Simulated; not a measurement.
## Ionisation potential and electron affinity of AsP (buckled honeycomb monolayer)

How far do hybrids and GW move each band edge of AsP (buckled honeycomb monolayer) on an absolute scale?

Method: density functionals and G0W0, plane waves, PAW, Coulomb interaction cut off across the vacuum.

This is a report of a sequence of runs, with most program output left out.

### 1. The starting structure

The cell holds 2 atoms: 1 P and 1 As. Its edges and angles: a = 3.401 Å, b = 3.401 Å, c = 25.800 Å, α = 90.0°, β = 90.0°, γ = 120.0°. Vacuum lies along c.

The structure was relaxed with PBEsol. The runs that relaxed it are not among those shown. The Coulomb interaction is cut off across the vacuum.

### 2. PBEsol, 6×6×1 mesh

The cheap functional maps the bands first; the places of the edges decide which points the dearer methods must see.

This step: DFT, PBEsol, plane waves, PAW; PAW set soft_1.

The input, input.yaml:

```yaml
crystal:
  lattice:
    - [3.4011980971, 0.0, 0.0]
    - [-1.7005990485, 2.9455239554, 0.0]
    - [0.0, 0.0, 25.8]
  atoms:
    - { symbol: P, position: [0.3333333333, 0.6666666667, 0.4744223159] }
    - { symbol: As, position: [0.6666666667, 0.3333333333, 0.5255776841] }
  periodic: [true, true, false]
kpoints:
  mp_grid: { grid: [6, 6, 1] }
  band_path:
    path:
      - [0, 0, 0]
      - [0.5, 0, 0]
      - [0.3333333333333, 0.3333333333333, 0]
      - [0, 0, 0]
    npoints: 10
hamiltonian:
  xc: pbesol
  pseudopotentials: { kind: paw, paw: { folder: soft_1 }, xc_functional: pbe }
scf:
  occupations: { method: fermi_dirac, width: 0.02 }
  n_extra_bands: 4
output:
  eigenvalues: true
  forces: true
  stress: true
  write_density: true
  write_potential: true
  elf: true
  volumetric_format: npy
```

Launch:

```sh
$ dft run input.yaml --threads 4 --pin off --max-ram 17510MiB --backend cpu --events-out ev --progress --plain --runs-dir out
```

Run time: 2.2 s. Hardware: 4 threads of Arm Neoverse V1, shared host; peak memory 0.46 GiB; 7.8 s of CPU time.

This step gave:

```
filled bands                    : 10
gap                             : 1.678 eV
valence top at                  : Γ
conduction bottom at            : k = (0.000, 0.333, 0.000)
least direct gap                : 2.149 eV
cell height                     : 25.80 Å
thickness between outer atoms   : 1.320 Å
ionisation potential (top face) : 5.468 eV
electron affinity (top face)    : 3.791 eV
```

The gap is indirect, with the least direct gap 0.47 eV higher.

The planar mean of the electrostatic potential energy by height above the sheet's middle:

| height above the sheet's middle (Å) | planar mean of the electrostatic potential energy (eV) |
| --- | --- |
| -7.5 | 0.235 |
| -7.0 | 0.235 |
| -6.5 | 0.235 |
| -6.0 | 0.235 |
| -5.5 | 0.235 |
| -5.0 | 0.235 |
| -4.5 | 0.234 |
| -4.0 | 0.231 |
| -3.5 | 0.221 |
| -3.0 | 0.180 |
| -2.5 | 0.00214 |
| -2.0 | -0.732 |
| -1.5 | -3.87 |
| -1.0 | -11.9 |
| -0.5 | -14.6 |
| 0.0 | -12.9 |
| 0.5 | -8.51 |
| 1.0 | -8.13 |
| 1.5 | -5.15 |
| 2.0 | -1.39 |
| 2.5 | -0.527 |
| 3.0 | -0.308 |
| 3.5 | -0.254 |
| 4.0 | -0.240 |
| 4.5 | -0.236 |
| 5.0 | -0.235 |
| 5.5 | -0.235 |
| 6.0 | -0.235 |
| 6.5 | -0.235 |
| 7.0 | -0.235 |
| 7.5 | -0.235 |

### 3. HSE06, 6×6×1 mesh

HSE06 mixes in a quarter of exact exchange at short range. Exchange couples all pairs of k points, which makes a full band path dear, so levels are read on the mesh and at chosen points.

This step: DFT, HSE06, plane waves, PAW; PAW set soft_1.

The input, input.yaml:

```yaml
crystal:
  lattice:
    - [3.4011980971, 0.0, 0.0]
    - [-1.7005990485, 2.9455239554, 0.0]
    - [0.0, 0.0, 25.8]
  atoms:
    - { symbol: P, position: [0.3333333333, 0.6666666667, 0.4744223159] }
    - { symbol: As, position: [0.6666666667, 0.3333333333, 0.5255776841] }
  periodic: [true, true, false]
kpoints:
  mp_grid: { grid: [6, 6, 1] }
  band_path:
    path:
      - [0.0, 0.0, 0.0]
      - [0.5, 0.0, 0.0]
      - [0.3333333333, 0.3333333333, 0.0]
      - [0.0, 0.3333333333, 0.0]
      - [0.3, 0.0, 0.0]
    npoints: 1
hamiltonian:
  xc: hse06
  pseudopotentials: { kind: paw, paw: { folder: soft_1 } }
scf:
  occupations: { method: fixed }
  n_extra_bands: 4
  convergence: { dr2_threshold: 1.0e-10 }
output:
  eigenvalues: true
  write_density: true
  write_potential: true
  elf: true
  volumetric_format: npy
```

Run time: 44 s. Hardware: 4 threads; peak memory 1.5 GiB; 2.8 min of CPU time.

Numbers from this step:

```yaml
gap: 2.424 eV
valence_top_at: Γ
conduction_bottom_at: k = (0.000, 0.333, 0.000)
least_direct_gap: 2.987 eV
cell_height: 25.80 Å
thickness_between_outer_atoms: 1.320 Å
ionisation_potential_top_face: 5.894 eV
electron_affinity_top_face: 3.470 eV
exact_exchange_fraction: 0.25
```

The gap stands +0.75 eV against PBEsol.

### 4. PBE0, 6×6×1 mesh

PBE0 keeps its quarter of exact exchange at all distances, which suits crystals with ε∞ near 4 best.

This step: DFT, PBE0, plane waves, PAW; PAW set soft_1.

Edit input.yaml of step 3 so:

```diff
@@ -20,3 +20,3 @@
 hamiltonian:
-  xc: hse06
+  xc: pbe0
   pseudopotentials: { kind: paw, paw: { folder: soft_1 } }
@@ -25,8 +25,3 @@
   n_extra_bands: 4
-  convergence: { dr2_threshold: 1.0e-10 }
 output:
   eigenvalues: true
-  write_density: true
-  write_potential: true
-  elf: true
-  volumetric_format: npy
```

It took 44 s on 4 threads; peak memory 1.5 GiB; 2.8 min of CPU time.

This step gave:

* gap: 3.095 eV
* valence top at: Γ
* conduction bottom at: k = (0.000, 0.333, 0.000)
* least direct gap: 3.679 eV
* ionisation potential (top face): 6.229 eV
* electron affinity (top face): 3.133 eV

The gap stands +1.42 eV against PBEsol.

### 5. G0W0@PBEsol, 92 bands, 6×6×1 mesh

G0W0 replaces the xc potential by the self-energy, built once from these orbitals. Only a window of levels is corrected, while the sums run over the empty bands that the input names. This step takes PAW set soft_1 files.

This step: G0W0 on PBEsol, plane waves, PAW; PAW set soft_1.

The input, input.yaml:

```yaml
crystal:
  lattice:
    - [3.4011980971, 0.0, 0.0]
    - [-1.7005990485, 2.9455239554, 0.0]
    - [0.0, 0.0, 25.8]
  atoms:
    - { symbol: P, position: [0.3333333333, 0.6666666667, 0.4744223159] }
    - { symbol: As, position: [0.6666666667, 0.3333333333, 0.5255776841] }
  periodic: [true, true, false]
kpoints:
  mp_grid: { grid: [6, 6, 1] }
hamiltonian:
  xc: pbesol
  pseudopotentials: { kind: paw, paw: { folder: soft_1 }, xc_functional: pbe }
scf:
  occupations: { method: fixed }
gw:
  n_empty_bands: 82
  ecut_chi: 27.0
  qp_bands: [v2, c2]
  qp_kpoints: band_edges
  screening: { model: contour_deformation }
```

It took 12 s on 4 threads; peak memory 0.72 GiB; 43 s of CPU time.

This step gave:

```
bands summed                                 : 92
plane waves in the screening matrix          : 99
G0W0 gap on the mesh                         : 2.419 eV
k of the valence top                         : 0, 0, 0
k of the conduction bottom                   : 0, 0.3333, 0
starting gap on the mesh                     : 1.678 eV
least direct G0W0 gap on the computed points : 3.310 eV
```

The gap on the mesh goes from 1.68 eV to 2.42 eV, a correction of +0.74 eV. Between the two edge states, bare exchange in place of the xc potential would open the gap by 5.25 eV, and correlation takes back 4.51 eV.

### 6. G0W0@PBEsol, 242 bands, 6×6×1 mesh

Bands and screening cutoff are moved together, since each hides the error of the other.

Edit input.yaml of step 5 so:

```diff
@@ -17,4 +17,4 @@
 gw:
-  n_empty_bands: 82
-  ecut_chi: 27.0
+  n_empty_bands: 232
+  ecut_chi: 54.0
   qp_bands: [v2, c2]
```

Wall time 46 s (4 threads); peak memory 1.7 GiB.

This step gave:

```yaml
bands_summed: 242
plane_waves_in_the_screening_matrix: 211
g0w0_gap_on_the_mesh: 2.560 eV
k_of_the_valence_top: 0, 0, 0
k_of_the_conduction_bottom: 0, 0.3333, 0
starting_gap_on_the_mesh: 1.678 eV
least_direct_g0w0_gap_on_the_computed_points: 3.371 eV
```

Against the run with 6×6×1 mesh, 82 empty bands, screening to 27 eV, PAW set soft_1 files, the gap moves by +0.14 eV.

### 7. G0W0@PBEsol, 511 bands, 6×6×1 mesh

Edit input.yaml of step 6 so:

```diff
@@ -16,5 +16,6 @@
   occupations: { method: fixed }
+  convergence: { dr2_threshold: 1.0e-10 }
 gw:
-  n_empty_bands: 232
-  ecut_chi: 54.0
+  n_empty_bands: 501
+  ecut_chi: 90.0
   qp_bands: [v2, c2]
```

The job ended after 3.4 min (4 threads; peak memory 4.3 GiB; 13 min of CPU time).

Numbers from this step:

```
bands summed                                 : 511
plane waves in the screening matrix          : 513
G0W0 gap on the mesh                         : 2.714 eV
k of the valence top                         : 0, 0, 0
k of the conduction bottom                   : 0, 0.3333, 0
starting gap on the mesh                     : 1.678 eV
least direct G0W0 gap on the computed points : 3.455 eV
```

Against the run with 6×6×1 mesh, 232 empty bands, screening to 54 eV, PAW set soft_1 files, the gap moves by +0.15 eV.

### 8. G0W0@PBEsol, 930 bands, 6×6×1 mesh

Edit input.yaml of step 7 so:

```diff
@@ -16,6 +16,5 @@
   occupations: { method: fixed }
-  convergence: { dr2_threshold: 1.0e-10 }
 gw:
-  n_empty_bands: 501
-  ecut_chi: 90.0
+  n_empty_bands: 920
+  ecut_chi: 135.0
   qp_bands: [v2, c2]
```

Wall time 15 min (4 threads); peak memory 9.9 GiB; 60 min of CPU time.

Numbers from this step:

```
bands summed                                 : 930
plane waves in the screening matrix          : 943
G0W0 gap on the mesh                         : 2.775 eV
k of the valence top                         : 0, 0, 0
k of the conduction bottom                   : 0, 0.3333, 0
starting gap on the mesh                     : 1.678 eV
least direct G0W0 gap on the computed points : 3.480 eV
```

Against the run with 6×6×1 mesh, 501 empty bands, screening to 90 eV, PAW set soft_1 files, the gap moves by +0.06 eV.

### 9. Edges on one scale

Energies in eV below the vacuum level of the top face. Times are wall times on 4 threads of Arm Neoverse V1, shared host, good to a factor of about two.

| level | mesh | ionisation potential | electron affinity | difference | time |
| --- | --- | --- | --- | --- | --- |
| PBEsol | 6×6×1 | 5.47 | 3.79 | 1.68 | 2.2 s |
| HSE06 | 6×6×1 | 5.89 | 3.47 | 2.42 | 44 s |
| PBE0 | 6×6×1 | 6.23 | 3.13 | 3.10 | 44 s |
| G0W0@PBEsol, 92 bands | 6×6×1 | 5.31 | 2.89 | 2.42 | 12 s |
| G0W0@PBEsol, 242 bands | 6×6×1 | 5.69 | 3.13 | 2.56 | 46 s |
| G0W0@PBEsol, 511 bands | 6×6×1 | 6.00 | 3.29 | 2.71 | 3.4 min |
| G0W0@PBEsol, 930 bands | 6×6×1 | 6.16 | 3.39 | 2.78 | 15 min |

### 10. Results

```json
{"PBEsol": "IP 5.47 eV, EA 3.79 eV", "HSE06": "IP 5.89 eV, EA 3.47 eV", "PBE0": "IP 6.23 eV, EA 3.13 eV", "G0W0@PBEsol, 930 bands (short of the band limit)": "IP 6.16 eV, EA 3.39 eV", "estimated G0W0 limit": "IP 6.36 eV, EA 3.51 eV", "known limits": "not at the basis limit; coarse mesh for a sheet; no spin-orbit coupling"}
```

From 92 to 930 bands the ionisation potential grows by +0.85 eV while the gap changes by +0.36 eV. A line in one over the bands estimates limits of 6.36 eV and 3.51 eV; the pair below gives 6.28 eV for the first, so the estimate is still climbing and is likely low. Against PBEsol, G0W0 at that limit moves the valence edge by −0.89 eV and the conduction edge by +0.28 eV. The sheet has a dipole: the vacuum levels of its two faces differ (by 0.47 eV in one of the runs), so the bottom face's values shift. Absolute G0W0 levels, the valence edge above all, usually converge more slowly with bands than the gap, and all values hold for this one mesh. The mesh in the plane is coarse for a sheet; gap and any exciton binding can still move on denser ones. The many-body steps are scalar-relativistic: spin-orbit coupling is not in them.

[Paths, hosts, dates, memory and timing lines, banners, echoed tables and standing remarks are left out of the program output.]

[Logs are printed without paths, hosts, clocks, repeated set-up lines and the standing remarks that a program may print on its own settings, such as how far it seeks lower states.]

[Runs of the session that timed out or met a known fault of the program may be left out.]

[Cells called generated may have been cut or substituted from an entry of the Crystallography Open Database or the Materials Project.]

[Hosts, paths, dates, database ids (printed as entryN), source tags and the programs' standing remarks are cut or masked in the printed files.]
